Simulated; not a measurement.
# ScAs (model cell, started as wurtzite): from the cell to its phonons, part 2 of 2

How does ScAs (model cell, started as wurtzite) vibrate, and is this structure a minimum?

DFT PBEsol, scalar-relativistic, plane waves, norm-conserving pseudopotentials.

So far. Step 2 (Relaxation, k-mesh 6×6×4, smearing width 0.02 eV): Valence density in the ac plane at fractional y = 0.333, with atoms of Sc and As within 0.2 Å of it. It is the smooth field of the valence electrons, not physical close to the nuclei. The relaxed cell has a = 4.599, c = 5.334 Å (conventional setting).

The structure was built from a prototype and need not be the compound's stable phase.

## Step 3: Bringing the structure to rest, k-mesh 12×12×8, smearing width 0.1 eV

The relaxation is repeated from its end, on the mesh and smearing that suit the cell and gap now reached.

Contents of input.yaml:

```yaml
crystal:
  lattice:
    - [4.599344227, 0.0, 0.0]
    - [-2.2996721135, 3.9831489413, 0.0]
    - [0.0, 0.0, 5.3343500298]
  atoms:
    - { symbol: Sc, position: [0.3333333333, 0.6666666667, -0.0624995924] }
    - { symbol: Sc, position: [0.6666666667, 0.3333333333, 0.4375004076] }
    - { symbol: As, position: [0.3333333333, 0.6666666667, 0.4374995924] }
    - { symbol: As, position: [0.6666666667, 0.3333333333, 0.9374995924] }
kpoints:
  mp_grid: { grid: [12, 12, 8] }
hamiltonian:
  xc: pbesol
  pseudopotentials: { kind: nc }
scf:
  occupations: { method: gaussian, width: 0.1 }
output:
  forces: true
  stress: true
  eigenvalues: true
relax:
  adjacent_minimum: "off"
  f_tol: 0.005
  max_steps: 80
  cell: { stress_tol: 0.05 }
```

On the command line:

```console
> dft run input.yaml --threads 4 --pin off --max-ram 10240MiB --backend cpu --events-out ev --progress --plain --runs-dir out
```

Numbers of over 12 decimals in the logs are rounded to 6 here.

Log:

```text
[...]
Crystal: 4 atoms, lattice volume = 97.725 Å³
Basis set: ecut = 1142.878222 eV, 8621 PW (Γ), exchange–correlation on 108×108×120 points (8 copies of the dense FFT grid, shifted against one another)
Bands: 32, of which v1, the nominal top of the filled ones, is band 26 counted from 1 (25 counted from 0)
Symmetry: 24 space group operations
[...]
--- Relaxed structure (3 steps of the walk, 3 accepted, 1 SCFs on fresh bases) ---
[...]
cell:  # Å, volume = 97.6241 Å³
    - [4.600539, 0.0, 0.0]
    - [-2.300270, 3.984184, 0.0]
    - [0.0, 0.0, 5.326097]
  atoms:
    - { symbol: Sc, position: [0.333333, 0.666667, -0.062500] }
    - { symbol: Sc, position: [0.666667, 0.333333, 0.437500] }
    - { symbol: As, position: [0.333333, 0.666667, 0.437500] }
    - { symbol: As, position: [0.666667, 0.333333, 0.937500] }
[key lines of the parts left out:]
SCF converged after 6 iterations
Free energy (F): -8399.853762 eV
Fermi energy:    8.633213 eV
P = ⅓ Tr σ = -0.0017 GPa (-0.017 kbar)
```

The job ended after 63 s (4 threads of Arm Neoverse V1, shared host; peak memory 1.2 GiB).

The steps of the relaxation:

| step | energy less that of the first step (eV) | largest force component (eV/Å) | pressure (GPa) | volume (Å³) |
| --- | --- | --- | --- | --- |
| 1 | 0.0000 | 0.0000 | -0.09 | 97.72 |
| 2 | -0.0001 | 0.0000 | 0.05 | 97.55 |
| 3 | -0.0001 | 0.0000 | 0.00 | 97.62 |
| 4* | -0.0001 | 0.0000 | 0.00 | 97.62 |

Relaxation steps marked * repeat the geometry before them on a plane-wave basis chosen anew for their cell, so energy and pressure can jump there.

The run keeps the 24 symmetry operations that it works with, so distortions that break them were not tested.

| conventional cell, symmetrised | before | after | change |
| --- | --- | --- | --- |
| a (Å) | 4.599 | 4.601 | +0.0 % |
| b (Å) | 4.599 | 4.601 | +0.0 % |
| c (Å) | 5.334 | 5.326 | -0.2 % |
| volume (Å³/atom) | 24.43 | 24.41 | -0.1 % |

Final coordinates:

```xyz
4
Lattice="4.6005 0.0000 0.0000 -2.3003 3.9842 0.0000 0.0000 0.0000 5.3261" Properties=species:S:1:pos:R:3 pbc="T T T"
Sc    0.0000    2.6561   -0.3329
Sc    2.3003    1.3281    2.3302
As    0.0000    2.6561    2.3302
As    2.3003    1.3281    4.9932
```

This step gave:

```yaml
pressure: -0.001708 GPa
volume_per_atom: 24.41 Å³
```

In this step the volume went from 24.43 to 24.41 Å³/atom.

## Step 4: Relaxing to small forces for the phonons

Phonons need a cell at rest on their own settings, so the relaxation is repeated with tight tolerances on forces and stress on the k mesh and occupations of the first response run.

input.yaml, the sections that differ from step 3:

```yaml
crystal:
  lattice:
    - [4.6005392791, 0.0, 0.0]
    - [-2.3002696396, 3.9841838868, 0.0]
    - [0.0, 0.0, 5.3260967529]
  atoms:
    - { symbol: Sc, position: [0.3333333333, 0.6666666667, -0.0625] }
    - { symbol: Sc, position: [0.6666666667, 0.3333333333, 0.4375] }
    - { symbol: As, position: [0.3333333333, 0.6666666667, 0.4375] }
    - { symbol: As, position: [0.6666666667, 0.3333333333, 0.9375] }
scf:
  occupations: { method: methfessel_paxton, width: 0.2 }
relax:
  adjacent_minimum: "off"
  f_tol: 0.001
  max_steps: 60
  cell: { stress_tol: 0.01 }
# kpoints, hamiltonian, output: as in step 3
```

Log:

```text
[...]
Crystal: 4 atoms, lattice volume = 97.624 Å³
Basis set: ecut = 1142.878222 eV, 8621 PW (Γ), exchange–correlation on 108×108×120 points (8 copies of the dense FFT grid, shifted against one another)
Bands: 32, of which v1, the nominal top of the filled ones, is band 26 counted from 1 (25 counted from 0)
Symmetry: 24 space group operations
[...]
k-points: 95 of 1152
[...]
--- Relaxed structure (1 steps of the walk, 1 accepted, 1 SCFs on fresh bases) ---
[...]
cell:  # Å, volume = 97.6241 Å³
    - [4.600539, 2.8867587327343915e-11, 0.0]
    - [-2.300270, 3.984184, 0.0]
    - [0.0, 0.0, 5.3260967529]
  atoms:
    - { symbol: Sc, position: [0.333333, 0.666667, -0.0625] }
    - { symbol: Sc, position: [0.666667, 0.333333, 0.4375] }
    - { symbol: As, position: [0.333333, 0.666667, 0.4375] }
    - { symbol: As, position: [0.666667, 0.333333, 0.9375] }
[key lines of the parts left out:]
SCF converged after 6 iterations
Free energy (F): -8399.853077 eV
Fermi energy:    8.636259 eV
P = ⅓ Tr σ = -0.0004 GPa (-0.004 kbar)
```

Elapsed: 36 s, on 4 threads; peak memory 1.2 GiB.

Little changed from the start: no atom moved by 0.005 Å and no cell edge by 0.1 %.

This step gave:

- pressure: -3.63e-4 GPa

The forces vanish by symmetry and the pressure is 0.000 GPa, within the tolerances set. The cell now holds 24.41 Å³/atom. Within 0.01 Å the structure now has space group P6_3/mmc, not the P6_3mc of the start.

## Step 5: Linear response at the zone centre

The zone centre comes first: it holds the modes that light can see, as far as symmetry allows. No field response is asked, since the mesh shows no gap.

input.yaml: that of step 4 with these lines changed.

```diff
@@ -18,9 +18,4 @@
 output:
-  forces: true
-  stress: true
   eigenvalues: true
-relax:
-  adjacent_minimum: "off"
-  f_tol: 0.001
-  max_steps: 60
-  cell: { stress_tol: 0.01 }
+phonons:
+  method: dfpt
```

Log:

```text
zone centre: on kpoints.mp_grid the ground state, and the responses unless they are solved on pairs of k-points, stand on 215 of the mesh's 1152 k-points, reduced under 4 symmetry operations, with k and −k counted as one. Each operation leaves every solved displacement unchanged or reverses it
[...]
Crystal: 4 atoms, lattice volume = 97.624 Å³
Basis set: ecut = 1142.878222 eV, 8621 PW (Γ), exchange–correlation on 108×108×128 points (8 copies of the dense FFT grid, shifted against one another)
Bands: 32, of which v1, the nominal top of the filled ones, is band 26 counted from 1 (25 counted from 0)
Symmetry: 24 space group operations
k-points: 215 of 1152 (irreducible under 4 space group operations, time reversal used)
[...]
SCF iter   1: F=—  HF=-8400.596176 eV  |F-HF|=—  |Δ(HF+E_count)|=         —  Δρ=4.90e-2  dr2=2.42e0  ethr=3.10e-3  ⟨swp⟩=5.4  Hψ=25084  notcnv=0
[...]
SCF iter  12: F=-8399.853077 eV  HF=-8399.853077 eV  |F-HF|=1.82e-12  |Δ(HF+E_count)|=  2.55e-11  S|Δr|=    0.00e0  Δρ=2.84e-8  dr2=4.46e-13  ethr=1.00e-12  ⟨swp⟩=12.9  Hψ=38469  notcnv=0
SCF 1 converged in 12 iterations: F = -8399.853077 eV  dr2 = 4.46e-13
DFPT response loops at Γ: preconditioner auto → Kerker (q_TF=auto, 2.456 Å⁻¹) (partly filled bands, converged f_vac=0.078); β = 1.00, the filter's whole step (`scf.mixing.beta` (0.50) is not read by the response loops under this deck's `scf.mixing.preconditioner`; to damp them name `kerker` or `kerker_dos`, under which they read `scf.mixing.beta`, and type it under 1.00, their step now; both keys bind the ground state too); Broyden in place of MSR1
SCF converged after 12 iterations
[...]
Free energy (F): -8399.853077 eV
[...]
Internal energy: -8399.853029 eV  (E = F + TS)
E sigma→0 (E₀):  -8399.853065 eV
Entropy (-TS):   -0.000048 eV (-0.012 meV/atom)
Fermi energy:    8.636259 eV
[...]
--- Band table (eV; the first three rows and the last of 215) ---
  k-point 0: bands = [... 22 lower, 6.2954, 6.9097, 6.9097, 9.4579, 9.4579, 9.6213, 9.9824, 11.0630, ... 2 higher]
  k-point 1: bands = [... 22 lower, 6.2904, 6.8366, 6.8366, 8.7380, 9.6031, 9.6031, 10.3487, 11.1064, ... 2 higher]
  k-point 2: bands = [... 22 lower, 6.2858, 6.6711, 6.6711, 7.5966, 9.9705, 9.9705, 10.6361, 11.1768, ... 2 higher]
  k-point 214: bands = [... 22 lower, 6.2921, 6.2921, 7.1733, 7.1733, 9.8509, 9.8509, 10.8404, 10.8404, ... 2 higher]
--- Phonons (Γ-DFPT): 4 representative perturbations + reference, on 215 of 1152 k-points (Σ response iterations 12) ---
  k mesh reduced under 4 symmetry operations, with k and −k counted as one. Each operation leaves every solved displacement unchanged or reverses it
  ASR residual: 1.680e-4 → 0.000e0 eV/Å²; symmetrization residual: 1.227e-4 eV/Å²
  ASR residual per site (eV/Å²): 1.68e-4 1.68e-4 3.90e-5 3.90e-5
  Γ frequencies (cm⁻¹): 0.00 0.00 0.00 114.43 114.43 131.13 230.08 240.41 240.41 249.56 249.56 266.93
  non-analytic LO–TO correction: not included (Born effective charges unavailable; polar crystals: no LO–TO splitting at Γ)
```

It took 6.4 min on 4 threads; peak memory 5.8 GiB; 25 min of CPU time.

In the SCF lines HF is the Harris–Foulkes energy and dr2 the Hartree energy of the density residual, in eV; the loop may stop once dr2 is under the threshold and the program's other checks hold. Hψ counts applications of the Hamiltonian.

Numbers from this step:

- sum-rule residual before enforcement: 1.68e-4 eV/Å²
- point group: 6/mmm
- highest optical mode at the zone centre (no LO-TO term): 266.9 cm⁻¹
- lowest optical zone-centre mode: 114.4 cm⁻¹

Patterns of degenerate modes are one choice out of their space. The modes at Γ (shares of kinetic energy by element, %):

| mode | frequency (cm⁻¹) | symmetry | Sc % | As % |
| --- | --- | --- | --- | --- |
| 1 | 0.0 | acoustic | 38 | 62 |
| 2 | 0.0 | acoustic | 37 | 63 |
| 3 | 0.0 | acoustic | 38 | 62 |
| 4 | 114.4 | E2g | 31 | 69 |
| 5 | 114.4 | E2g | 31 | 69 |
| 6 | 131.1 | B1g | 37 | 63 |
| 7 | 230.1 | A2u | 62 | 38 |
| 8 | 240.4 | E2g | 69 | 31 |
| 9 | 240.4 | E2g | 69 | 31 |
| 10 | 249.6 | E1u | 63 | 37 |
| 11 | 249.6 | E1u | 63 | 37 |
| 12 | 266.9 | B1g | 63 | 37 |

Displacements in mode 4 (114.4 cm⁻¹), the largest set to 1:
```
Sc1  0.00 -0.87  0.00
Sc2  0.00  0.87  0.00
As3  0.00  1.00  0.00
As4  0.00 -1.00  0.00
```

Displacements in mode 10 (249.6 cm⁻¹), the largest set to 1:
```
Sc1 -0.13  1.00  0.00
Sc2 -0.13  1.00  0.00
As3  0.08 -0.60  0.00
As4  0.08 -0.60  0.00
```

Before it was imposed, the acoustic sum rule was missed by 1.7e-4 eV/Å². Small misses are needed for a sound result but don't prove that mesh and cutoff are converged. The lowest optical mode is real, 114 cm⁻¹.

## Step 6: Response at finite wavevector

The mesh has a single point along some directions, so zone-edge points there are not solved. Linear response on a 2×2×1 q mesh gives force constants as far as a supercell of that size would.

input.yaml: that of step 5 with these lines changed.

```diff
@@ -21 +21,9 @@
   method: dfpt
+  qmesh: [2, 2, 1]
+  temperatures: { t_max: 1000, t_step: 50 }
+  qpath:
+    path:
+      - [[0.0, 0.0, 0.0], [0.5, 0.0, 0.0], [0.33333333, 0.33333333, 0.0], [0.0, 0.0, 0.0], [0.0, 0.0, 0.5], [0.5, 0.0, 0.5], [0.33333333, 0.33333333, 0.5], [0.0, 0.0, 0.5]]
+      - [[0.5, 0.0, 0.5], [0.5, 0.0, 0.0]]
+      - [[0.33333333, 0.33333333, 0.5], [0.33333333, 0.33333333, 0.0]]
+    npoints: 10
```

Log:

```text
Warning: phonons: the dynamical matrix that this run interpolates holds no multipole term above the dipole-dipole one, and a site of this crystal is no centre of inversion, so its interpolated transverse optical and acoustic branches and sound speeds can stay off near Gamma, and the density of states and the thermodynamics with them. What a run solves at a wave vector of phonons.qpoints, Gamma apart, where the deck admits one, is free of this, and under fd what a larger phonons.supercell samples
[...]
Crystal: 4 atoms, lattice volume = 97.624 Å³
Basis set: ecut = 1142.878222 eV, 8621 PW (Γ), exchange–correlation on 108×108×128 points (8 copies of the dense FFT grid, shifted against one another)
Bands: 32, of which v1, the nominal top of the filled ones, is band 26 counted from 1 (25 counted from 0)
Symmetry: 24 space group operations
k-points: 95 of 1152
[...]
SCF iter   1: F=—  HF=-8400.596092 eV  |F-HF|=—  |Δ(HF+E_count)|=         —  Δρ=4.90e-2  dr2=2.42e0  ethr=3.10e-3  ⟨swp⟩=5.4  Hψ=11105  notcnv=0
[...]
SCF iter  12: F=-8399.853077 eV  HF=-8399.853077 eV  |F-HF|=1.82e-12  |Δ(HF+E_count)|=  2.73e-11  S|Δr|=    0.00e0  Δρ=2.72e-8  dr2=4.40e-13  ethr=1.00e-12  ⟨swp⟩=12.9  Hψ=17013  notcnv=0
SCF 1 converged in 12 iterations: F = -8399.853077 eV  dr2 = 4.40e-13
[...]
SCF iter   7: F=-8399.853077 eV  HF=-8399.853077 eV  |F-HF|=3.64e-12  |Δ(HF+E_count)|=  1.82e-12  S|Δr|=    0.00e0  Δρ=1.21e-7  dr2=9.00e-12  ethr=1.00e-12  ⟨swp⟩=1.3  Hψ=3494  notcnv=0
SCF 2 converged in 7 iterations: F = -8399.853077 eV  dr2 = 9.00e-12
phonons: the bands overlap, so this run is a metal and interpolates without the dipole-dipole term. If the crystal is really an insulator or semiconductor, its LO-TO splitting is missing
NSCF: frozen V_eff on 95 k-points
[...]
DFPT response loops at q = (0, 0, 0) (fractional): preconditioner auto → Kerker (q_TF=auto, 2.456 Å⁻¹) (partly filled bands, converged f_vac=0.078); β = 1.00, the filter's whole step (`scf.mixing.beta` (0.50) is not read by the response loops under this deck's `scf.mixing.preconditioner`; to damp them name `kerker` or `kerker_dos`, under which they read `scf.mixing.beta`, and type it under 1.00, their step now; both keys bind the ground state too); Broyden in place of MSR1
[...]
SCF converged after 12 iterations
[...]
Free energy (F): -8399.853077 eV
[...]
Internal energy: -8399.853029 eV  (E = F + TS)
E sigma→0 (E₀):  -8399.853065 eV
Entropy (-TS):   -0.000048 eV (-0.012 meV/atom)
Fermi energy:    8.636259 eV
[...]
--- Band table (eV; the first three rows and the last of 95) ---
  k-point 0: bands = [... 22 lower, 6.2954, 6.9097, 6.9097, 9.4579, 9.4579, 9.6213, 9.9824, 11.0630, ... 2 higher]
  k-point 1: bands = [... 22 lower, 6.2904, 6.8366, 6.8366, 8.7380, 9.6031, 9.6031, 10.3487, 11.1064, ... 2 higher]
  k-point 2: bands = [... 22 lower, 6.2858, 6.6711, 6.6711, 7.5966, 9.9705, 9.9705, 10.6361, 11.1768, ... 2 higher]
  k-point 94: bands = [... 22 lower, 6.1288, 6.1288, 7.2809, 7.2809, 9.6521, 9.6521, 11.0372, 11.0372, ... 2 higher]
--- Phonons (Γ-DFPT): 4 representative perturbations + reference (Σ response iterations 12) ---
  ASR residual: 1.845e-4 → 0.000e0 eV/Å²; symmetrization residual: 1.427e-4 eV/Å²
  ASR residual per site (eV/Å²): 1.50e-4 1.50e-4 1.84e-4 1.84e-4
[...]
--- Phonons (arbitrary-q DFPT): 2 irreducible q on the 2×2×1 mesh ---
  q = [0.0000, 0.0000, 0.0000] (star 1, of the zone-centre solve; hermiticity 3.62e-5, symmetrization 1.11e-10): -0.00 -0.00 0.00 114.43 114.43 131.13 230.08 240.41 240.41 249.56 249.56 266.93
  q = [0.0000, -0.5000, 0.0000] (star 3, 6 solved perturbations on 215 of 1152 k-point pairs; hermiticity 1.28e-6, symmetrization 2.69e-10, the responses' own estimated error 1.9e-4 eV/Å²): 22.05 82.27 111.60 117.66 148.90 177.51 230.60 240.61 242.77 252.52 263.24 264.71
  sum rule: each row above includes the acoustic sum rule's correction from the zone centre's row sums; it moved no ω² by more than (0.95 cm⁻¹)²
  mesh force constants: q→R imaginary residual 1.19e-17; ASR residual 1.845e-4 → 0.000e0 eV/Å²; symmetrization residual 1.155e-14 eV/Å²
  interpolated dispersion: 93 rows × 12 modes
  density of states and harmonic sums: on the 16×16×12 q-mesh, interpolated from the force constants of a 2×2×1 supercell (no non-analytic term)
  largest difference from the sums on the solved wave vectors: F 7.12e-2 eV, S 1.36e-4 and C_V 6.45e-5 eV/K
  zero-point energy: 0.134390 eV/cell   skipped modes (ω ≤ 0): 3   left out of the sums: 8.14e-5 of the cell's modes: C_V's classical limit lies that fraction below 3 k_B per atom; for a crystal, a wire or a layer, F and S can be off by more, and a phonons.interpolated_qmesh denser along its periods is the remedy for the sampling
```

It took 12 min on 4 threads; peak memory 5.3 GiB; 49 min of CPU time.

This step gave:

```yaml
sum_rule_residual_before_enforcement: 1.84e-4 eV/Å²
lowest_mode_on_the_q_mesh_acoustic_modes_at_gamma_apart: 22.05 cm⁻¹
highest_frequency_at_a_solved_wavevector_no_lo_to_term_at_gamma: 266.9 cm⁻¹
```

Frequencies (cm⁻¹) solved at each irreducible wavevector; negative means imaginary. Frequencies by wavevector, by row:

| q in reciprocal lattice units | star | mode 1 | mode 2 | mode 3 | mode 4 | mode 10 | mode 11 | mode 12 |
| --- | --- | --- | --- | --- | --- | --- | --- | --- |
| 0 0 0 | 1 | 0 | 0 | 0 | 114.4 | 249.6 | 249.6 | 266.9 |
| 0 -0.5 0 | 3 | 22.1 | 82.3 | 111.6 | 117.7 | 252.5 | 263.2 | 264.7 |

Symmetry leaves 2 wavevectors to solve. The lowest mode among them, the acoustic zeros apart, lies at q = (0, -0.5, 0) and is real, 22.1 cm⁻¹.

## Step 7: Outcome

```
space group after relaxation (within 0.01 Å)            : P6_3/mmc
volume per atom                                         : 24.4 Å³
electronic character                                    : no gap on this mesh
highest optical mode at the zone centre (no LO-TO term) : 267 cm⁻¹
lowest optical zone-centre mode                         : 114 cm⁻¹
lowest mode on the q mesh (acoustic modes at Γ apart)   : 22.1 cm⁻¹
imaginary modes on the 2×2×1 q mesh                     : none
```

The structure is a minimum as far as tested: no mode is imaginary at the 2 irreducible wavevectors of the 2×2×1 mesh, and the softest away from the acoustic zeros lies at 22 cm⁻¹. The optical modes at Γ span 114 to 267 cm⁻¹. The q mesh is too sparse to interpolate, so only the solved wavevectors are given. The relaxed cell left the space group of the starting entry, even within 0.1 Å, so it may not be the phase that the entry, or a measurement on it, describes. With no gap, or one that is small against the smearing, the frequencies hang on the k mesh and the smearing, most of all near Kohn anomalies. The starting cell was built on a prototype and not taken from a measurement, so the phase need not exist. These are harmonic frequencies at zero temperature: anharmonic shifts, linewidths and thermal expansion are left out.

[Logs are printed without paths, hosts, clocks, repeated set-up lines and the standing remarks that a program may print on its own settings, such as how far it seeks lower states.]

[Hosts, paths, dates, database ids (printed as entryN), source tags and the programs' standing remarks are cut or masked in the printed files.]
